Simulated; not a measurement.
# Y on Pt(110): change of the work function

How does Y on the longbridge site change the work function of Pt(110) as the layer fills?

Method: plane-wave DFT, PBE, built-in PAW, in the first sound run; inputs show where later runs differ.

Most raw output is cut from this account.

**1. The starting structure**

The cell holds 5 atoms: 5 Pt. Its edges and angles: a = 3.920 Å, b = 2.772 Å, c = 23.544 Å, α = 90.0°, β = 90.0°, γ = 90.0°. Vacuum lies along c.

**2. The clean slab**

The bare slab comes first, as the zero from which every change is counted. The two lowest layers are held at bulk places and the upper ones relax. The dipole correction removes the false field that a one-sided slab makes across the periodic vacuum, so each face gets a flat vacuum level of its own.

input.yaml reads:

```yaml
crystal:
  lattice:
    - [3.92, 0.0, 0.0]
    - [0.0, 2.7718585823, 0.0]
    - [0.0, 0.0, 23.5437171645]
  atoms:
    - { symbol: Pt, position: [0.0, 0.0, 0.3822675891] }
    - { symbol: Pt, position: [0.5, 0.5, 0.4411337946] }
    - { symbol: Pt, position: [0.0, 0.0, 0.5] }
    - { symbol: Pt, position: [0.5, 0.5, 0.5588662054] }
    - { symbol: Pt, position: [0.0, 0.0, 0.6177324109] }
kpoints:
  mp_grid: { grid: [8, 11, 1] }
hamiltonian:
  xc: pbe
scf:
  occupations: { method: fermi_dirac, width: 0.1 }
  convergence: { dr2_threshold: 1.0e-08 }
efield:
  axis: 3
  dipole_correction: true
  ramp_position: 0.97
  ramp_width: 0.06
relax:
  f_tol: 0.02
  max_steps: 60
  constraints: [{ sites: [0, 1] }]
output:
  write_potential: true
  write_density: true
  volumetric_format: npy
```

Run with:

```bash
dft run input.yaml --threads 8 --pin off --max-ram 12288MiB --backend cpu --events-out ev --progress --plain --runs-dir out
```

It took 22 s on 8 threads of Arm Neoverse V1, shared host; peak memory 0.97 GiB; 2.9 min of CPU time.

Step by step:

| step | energy less that of the first step (eV) | largest force component (eV/Å) |
| --- | --- | --- |
| 1 | 0.0000 | 1.2338 |
| 2 | -0.0916 | 0.2632 |
| 3 | -0.0972 | 0.0370 |
| 4 | -0.0973 | 0.0019 |

Forces are held to the 4 operations that the run works with; a distortion that breaks them can't arise in this run.

The atoms that moved most (Å):

| atom | dx | dy | dz | length |
| --- | --- | --- | --- | --- |
| Pt4 | 0.000 | 0.000 | 0.180 | 0.180 |
| Pt3 | 0.000 | 0.000 | 0.038 | 0.038 |
| Pt5 | 0.000 | 0.000 | 0.022 | 0.022 |

Final coordinates:

```xyz
5
Lattice="3.9200 0.0000 0.0000 0.0000 2.7719 0.0000 0.0000 0.0000 23.5437" Properties=species:S:1:pos:R:3
Pt    0.0000    0.0000    9.0000
Pt    1.9600    1.3859   10.3859
Pt    0.0000    0.0000   11.8098
Pt    1.9600    1.3859   13.3374
Pt    0.0000    0.0000   14.5657
```

Numbers from this step:

```yaml
energy_at_zero_smearing: -62612.4734 eV
work_function_upper_face: 5.323 eV
work_function_lower_face: 5.293 eV
dipole_along_the_normal: -0.001774 e·Å
step_between_the_vacuum_levels: 0.02955 eV
```

Running mean over 1.386 Å of the planar mean; the ramp of the sawtooth is left out. Electron's electrostatic potential energy less the Fermi level against z:

| z (Å) | electron's electrostatic potential energy less the Fermi level (eV) |
| --- | --- |
| 3.0 | 5.29 |
| 3.5 | 5.29 |
| 4.0 | 5.29 |
| 4.5 | 5.29 |
| 5.0 | 5.29 |
| 5.5 | 5.29 |
| 6.0 | 5.27 |
| 6.5 | 5.22 |
| 7.0 | 4.98 |
| 7.5 | 4.03 |
| 8.0 | 0.278 |
| 8.5 | -5.78 |
| 9.0 | -10.2 |
| 9.5 | -11.5 |
| 10.0 | -11.8 |
| 10.5 | -11.8 |
| 11.0 | -11.7 |
| 11.5 | -11.6 |
| 12.0 | -11.1 |
| 12.5 | -10.5 |
| 13.0 | -11.2 |
| 13.5 | -13.0 |
| 14.0 | -13.6 |
| 14.5 | -11.8 |
| 15.0 | -6.86 |
| 15.5 | -0.518 |
| 16.0 | 3.73 |
| 16.5 | 4.95 |
| 17.0 | 5.23 |
| 17.5 | 5.30 |
| 18.0 | 5.32 |
| 18.5 | 5.32 |
| 19.0 | 5.32 |
| 19.5 | 5.32 |
| 20.0 | 5.32 |
| 20.5 | 5.32 |

The relaxation took 4 steps and lowered the energy by 0.097 eV; the largest force on the free atoms ends at 0.0019 eV/Å.

The work function of the upper face is 5.32 eV.

**3. The covered slab, k-mesh 4×6×1, coverage 0.25 ML**

System of this step: YPt20 (Y/Pt(110)). The cell holds 21 atoms: 20 Pt and 1 Y. Its edges and angles: a = 7.840 Å, b = 5.544 Å, c = 26.372 Å, α = 90.0°, β = 90.0°, γ = 90.0°. Vacuum lies along c.

The clean slab as it ended is repeated in the plane and the adsorbate is set on one face; the cell's size fixes the coverage, and the k-mesh shrinks with it to keep the sampling density about even. Adsorbate and upper layers relax, since the dipole depends on the height.

input.yaml reads:

```yaml
crystal:
  lattice:
    - [7.84, 0.0, 0.0]
    - [0.0, 5.5437171646, 0.0]
    - [0.0, 0.0, 26.3719773559]
  atoms:
    - { symbol: Pt, position: [0.0, 0.0, 0.3412713381] }
    - { symbol: Pt, position: [0.25, 0.25, 0.393824443] }
    - { symbol: Pt, position: [0.0, 0.0, 0.4478150589] }
    - { symbol: Pt, position: [0.25, 0.25, 0.5057406552] }
    - { symbol: Pt, position: [0.0, 0.0, 0.5523164039] }
    - { symbol: Pt, position: [0.0, 0.5, 0.3412713381] }
    - { symbol: Pt, position: [0.25, 0.75, 0.393824443] }
    - { symbol: Pt, position: [0.0, 0.5, 0.4478150589] }
    - { symbol: Pt, position: [0.25, 0.75, 0.5057406552] }
    - { symbol: Pt, position: [0.0, 0.5, 0.5523164039] }
    - { symbol: Pt, position: [0.5, 0.0, 0.3412713381] }
    - { symbol: Pt, position: [0.75, 0.25, 0.393824443] }
    - { symbol: Pt, position: [0.5, 0.0, 0.4478150589] }
    - { symbol: Pt, position: [0.75, 0.25, 0.5057406552] }
    - { symbol: Pt, position: [0.5, 0.0, 0.5523164039] }
    - { symbol: Pt, position: [0.5, 0.5, 0.3412713381] }
    - { symbol: Pt, position: [0.75, 0.75, 0.393824443] }
    - { symbol: Pt, position: [0.5, 0.5, 0.4478150589] }
    - { symbol: Pt, position: [0.75, 0.75, 0.5057406552] }
    - { symbol: Pt, position: [0.5, 0.5, 0.5523164039] }
    - { symbol: "Y", position: [0.25, 0.0, 0.6587286619] }
kpoints:
  mp_grid: { grid: [4, 6, 1] }
hamiltonian:
  xc: pbe
scf:
  occupations: { method: fermi_dirac, width: 0.1 }
  convergence: { dr2_threshold: 1.0e-08 }
efield:
  axis: 3
  dipole_correction: true
  ramp_position: 0.97
  ramp_width: 0.06
relax:
  f_tol: 0.02
  max_steps: 60
  constraints: [{ sites: [0, 1, 5, 6, 10, 11, 15, 16] }]
output:
  bader: true
  dos: { projected: true, e_range: [-8, 4] }
  write_potential: true
  write_density: true
  volumetric_format: npy
  elf: true
```

It took 14 min on 8 threads; peak memory 9.9 GiB; 1.8 h of CPU time.

Relaxation path:

| step | energy less that of the first step (eV) | largest force component (eV/Å) |
| --- | --- | --- |
| 1 | 0.0000 | 3.1790 |
| 2 | -0.8740 | 3.5525 |
| 3 | -1.7236 | 3.5829 |
| 4 | -2.5059 | 3.0473 |
| 5 | -3.0476 | 1.6522 |
| 6 | -3.3178 | 1.0386 |
| 7 | -3.4946 | 0.4030 |
| 8 | -3.5404 | 0.4900 |
| 9 | -3.5433 | 0.2201 |
| 10 | -3.5607 | 0.0544 |
| 11 | -3.5614 | 0.0256 |
| 12 | -3.5616 | 0.0073 |

The run keeps the 4 symmetry operations that it works with, so distortions that break them were not tested.

The atoms that moved most (Å):

| atom | dx | dy | dz | length |
| --- | --- | --- | --- | --- |
| Y21 | 0.000 | 0.000 | -1.343 | 1.343 |
| Pt5 | -0.238 | 0.000 | 0.113 | 0.263 |
| Pt15 | 0.238 | 0.000 | 0.113 | 0.263 |
| Pt10 | -0.004 | 0.000 | 0.123 | 0.123 |
| Pt20 | 0.004 | 0.000 | 0.123 | 0.123 |
| Pt14 | 0.000 | 0.054 | -0.089 | 0.104 |
| Pt19 | 0.000 | -0.054 | -0.089 | 0.104 |
| Pt4 | 0.000 | -0.014 | 0.096 | 0.097 |

The relaxed structure:

```cif
data_structure
_symmetry_space_group_name_H-M 'P 1'
_symmetry_Int_Tables_number 1
_cell_length_a 7.8400
_cell_length_b 5.5437
_cell_length_c 26.3720
_cell_angle_alpha 90.000
_cell_angle_beta 90.000
_cell_angle_gamma 90.000
_cell_volume 1146.20
loop_
_atom_site_label
_atom_site_type_symbol
_atom_site_fract_x
_atom_site_fract_y
_atom_site_fract_z
_atom_site_occupancy
Pt1 Pt 0.00000 0.00000 0.34127 1
Pt2 Pt 0.25000 0.25000 0.39382 1
Pt3 Pt 0.00407 0.00000 0.44870 1
Pt4 Pt 0.25000 0.24756 0.50938 1
Pt5 Pt 0.96970 0.00000 0.55658 1
Pt6 Pt 0.00000 0.50000 0.34127 1
Pt7 Pt 0.25000 0.75000 0.39382 1
Pt8 Pt 0.00658 0.50000 0.44867 1
Pt9 Pt 0.25000 0.75244 0.50938 1
Pt10 Pt 0.99947 0.50000 0.55699 1
Pt11 Pt 0.50000 0.00000 0.34127 1
Pt12 Pt 0.75000 0.25000 0.39382 1
Pt13 Pt 0.49593 0.00000 0.44870 1
Pt14 Pt 0.75000 0.25968 0.50235 1
Pt15 Pt 0.53030 0.00000 0.55658 1
Pt16 Pt 0.50000 0.50000 0.34127 1
Pt17 Pt 0.75000 0.75000 0.39382 1
Pt18 Pt 0.49342 0.50000 0.44867 1
Pt19 Pt 0.75000 0.74032 0.50235 1
Pt20 Pt 0.50053 0.50000 0.55699 1
Y21 Y 0.25000 0.00000 0.60780 1
```

This step gave:

| Item | Value |
| --- | --- |
| energy at zero smearing | -254301.6595 eV |
| work function, upper face | 3.061 eV |
| work function, lower face | 5.402 eV |
| dipole along the normal | 0.5623 e·Å |
| step between the vacuum levels | -2.341 eV |

Running mean over 1.386 Å of the planar mean; the ramp of the sawtooth is left out. Electron's electrostatic potential energy less the Fermi level against z:

z (Å), electron's electrostatic potential energy less the Fermi level (eV) and a bar from the least value:
```
      3.5        5.4 ##############################
      4.0        5.4 ##############################
      4.5        5.4 ##############################
      5.0        5.4 ##############################
      5.5        5.4 ##############################
      6.0        5.4 ##############################
      6.5        5.3 ##############################
      7.0        5.1 #############################
      7.5        4.1 ############################
      8.0        0.3 #####################
      8.5       -5.8 ###########
      9.0      -10.2 ####
      9.5      -11.5 #
     10.0      -11.8 #
     10.5      -11.6 #
     11.0      -11.3 ##
     11.5      -11.4 ##
     12.0      -11.2 ##
     12.5      -10.6 ###
     13.0      -11.0 ##
     13.5      -11.9 #
     14.0      -12.4 
     14.5      -11.9 #
     15.0       -9.4 #####
     15.5       -4.9 #############
     16.0       -1.1 ###################
     16.5        0.8 ######################
     17.0        2.0 ########################
     17.5        2.7 #########################
     18.0        2.9 ##########################
     18.5        3.0 ##########################
     19.0        3.0 ##########################
     19.5        3.1 ##########################
     20.0        3.1 ##########################
     20.5        3.1 ##########################
     21.0        3.1 ##########################
     21.5        3.1 ##########################
     22.0        3.1 ##########################
     22.5        3.1 ##########################
     23.0        3.1 ##########################
```

The density of states has structure finer than the step of the table below, so its rows give means over 0.25 eV, whole bins alone (the curve runs from -8 to 1.98 eV). Peaks (eV: height): -4.240: 56.8, -4.150: 52.2, -4.090: 50.0, -2.920: 67.6, -2.830: 57.1, -2.530: 54.7, -0.300: 48.6.

The density of states by energy, zero at the Fermi level; means over each step:

energy (eV), density of states (states/eV a cell) and a bar:
```
    -7.75        1.7 
    -7.50        2.2 
    -7.25        3.2 #
    -7.00        4.4 ##
    -6.75        7.1 ####
    -6.50        6.7 ###
    -6.25       15.5 ##########
    -6.00       16.0 ##########
    -5.75       20.9 #############
    -5.50       26.5 #################
    -5.25       25.7 #################
    -5.00       26.2 #################
    -4.75       22.6 ###############
    -4.50       22.8 ###############
    -4.25       36.5 ########################
    -4.00       32.5 #####################
    -3.75       33.4 ######################
    -3.50       27.9 ##################
    -3.25       33.7 ######################
    -3.00       43.2 #############################
    -2.75       36.6 ########################
    -2.50       35.6 ########################
    -2.25       24.2 ################
    -2.00       32.6 ######################
    -1.75       35.4 #######################
    -1.50       37.9 #########################
    -1.25       31.4 #####################
    -1.00       33.1 ######################
    -0.75       33.0 ######################
    -0.50       37.8 #########################
    -0.25       44.8 ##############################
     0.00       37.1 #########################
     0.25       22.3 ##############
     0.50        8.5 #####
     0.75        8.3 #####
     1.00        7.3 ####
     1.25        8.7 #####
     1.50       10.3 ######
     1.75       11.8 #######
```

Projected DOS per atom over height of the atomic layer and energy from the Fermi level. Layers: Pt4 Pt4 Pt4 Pt4 Pt4 Y from below.

Ten even steps from '0' (0.01 states/eV) to '9' (3.46 states/eV), each cell a mean:
```
000009
000005
100002
111111
755441
743451
533451
634452
634351
433351
645451
444451
344440
464540
132430
243420
245420
024310
011100
000100
000000
000000
```
Columns: height of the atomic layer (Å) from 9 to 16.0 (not evenly spaced); rows upwards: energy from the Fermi level (eV) from -7.96 to 1.95.

Valence density in the ca plane at fractional y = 0.000, with atoms of Pt and Y within 0.2 Å of it. It is the smooth field of the valence electrons, not physical close to the nuclei.

Ten steps, logarithmic in the rise over the least value, from '0' (0 e/Å³) to '9' (11 e/Å³), each cell a mean:
```
01479986334799853368998521000000000000000000
01357764223577632357997420000000000000000000
00124433222344322235664210000000000000000000
00011222222222222223332100000000000000000000
00001122232211122222211000000000000000000000
00001122222211122222211000000000000000000000
00011222222222222223332100000000000000000000
00134433222344322235664210000000000000000000
01357764223577632357997421000000000000000000
01479986334899853368998521000000000000000000
02489996335899853358997421000000000000000000
01368975324789742236775321000000000000000000
01245653223466532223443332100000000000000000
00122332222233222222223565410000000000000000
00001122222221222222225777520000000000000000
00001122332211122322225777631000000000000000
00011122222221222222225677520000000000000000
00122332222333222222223555310000000000000000
01245653223466532223443332100000000000000000
01368975324799742236775321000000000000000000
02489996335899853358997421000000000000000000
```
Columns run along c (16.0 Å, from fractional 0.28 to 0.89 of the cell), rows up along a (7.8 Å). Atoms in or near the plane, at fractional coordinates: Pt at (0.34, 0.00), Pt at (0.45, 0.00), Pt at (0.56, 0.97), Pt at (0.34, 0.50), Pt at (0.45, 0.50), Pt at (0.56, 0.53), Y at (0.61, 0.25).

Electrostatic potential energy in the ca plane at fractional y = 0.000, with atoms of Pt and Y within 0.2 Å of it. With pseudopotentials it is smooth inside the atoms' cores, unlike the true potential.

Ten even steps from '0' (-70 eV) to '9' (8 eV), each cell a mean:
```
99730016997200269961002799999999999999999999
99863358998633689972004899999999999999999999
99998889999888899987557999999999999999999999
99999999999999999999889999999999999999999999
99999999999999999999999999999999999999999999
99999999999999999999999999999999999999999999
99999999999999999999889999999999999999999999
99998789999888899986557999999999999999999999
99863258998633589972004899999999999999999999
99730016897200269961002799999999999999999999
99720005896100169962003799999999999999999999
99851037998300379986446899999999999999999999
99986578999755789998888888899999999999999999
99999999999999999999987545789999999999999999
99999999999999999999985212478999999999999999
99999999999999999999984211378999999999999999
99999999999999999999985212478999999999999999
99999999999988999999987545789999999999999999
99986578999755789998888888899999999999999999
99841027997300379986346899999999999999999999
99720005896100169962003799999999999999999999
```
Columns run along c (16.0 Å, from fractional 0.28 to 0.89 of the cell; values clipped at the 3rd and 97th percentile), rows up along a (7.8 Å). Atoms in or near the plane, at fractional coordinates: Pt at (0.34, 0.00), Pt at (0.45, 0.00), Pt at (0.56, 0.97), Pt at (0.34, 0.50), Pt at (0.45, 0.50), Pt at (0.56, 0.53), Y at (0.61, 0.25).

ELF in the ca plane at fractional y = 0.000, with atoms of Pt and Y within 0.2 Å of it. It is the smooth field of the valence electrons, not physical close to the nuclei.

Ten even steps from '0' (0.00) to '9' (0.83), each cell a mean:
```
12467875323688642357887444432100000000000000
12346653222466432246776433321000000000000000
11233433222333322224554322110000000000000000
01112222232222222222232221100000000000000000
00011222332211223322222110000000000000000000
00011222332211223322222110000000000000000000
01122222232222222222332221100000000000000000
11233433222333322224554322110000000000000000
12346753222466432246776433321000000000000000
12467875323688642357887444432100000000000000
12467875324788753347876554321100000000000000
12357764323677632234665432111000000000000000
12235543222355422223444333210000000000000000
01122332222233222223323789730000000000000000
00111222332221223333217989951000000000000000
00011122332211123333218968961000000000000000
00111222332221223333217989951000000000000000
01123332222233222223323789730000000000000000
12235543222355422223444333210000000000000000
12367764323677632234665432111000000000000000
12467875324788753347876554321100000000000000
```
Columns run along c (16.0 Å, from fractional 0.28 to 0.89 of the cell), rows up along a (7.8 Å). Atoms in or near the plane, at fractional coordinates: Pt at (0.34, 0.00), Pt at (0.45, 0.00), Pt at (0.56, 0.97), Pt at (0.34, 0.50), Pt at (0.45, 0.50), Pt at (0.56, 0.53), Y at (0.61, 0.25).

The relaxation took 12 steps and lowered the energy by 3.6 eV; the largest force on the free atoms ends at 0.0073 eV/Å.

By hand: a sheet of dipoles makes a step −p/(ε₀A) in the electron's potential. With e/ε₀ = 180.95 V·Å, p = 0.5623 e·Å and A = 43.46 Å², that is −180.95 × (0.5623) / 43.46 = -2.341 eV, and the two vacuum levels of the run differ by -2.341 eV.

The covered face has 3.06 eV, -2.26 eV against the clean one; the bare back face has moved by +0.11 eV, a measure of how thin the slab is.

(Part 1 of 3 ends here.)

[Logs are printed without paths, hosts, clocks, repeated set-up lines and the standing remarks that a program may print on its own settings, such as how far it seeks lower states.]

[Hosts, paths, dates, database ids (printed as entryN), source tags and the programs' standing remarks are cut or masked in the printed files.]

[Maps of the electrostatic potential energy from the program leave out the sawtooth potential of an applied field or a dipole correction, so their vacuum need not be flat; planar profiles and work functions include it.]

[The density of states shown here was stored with 400 of the rows of the run's finer table, so its peaks can read low, often by over a quarter, or be missed, and its means over a window can be off by a tenth or more.]
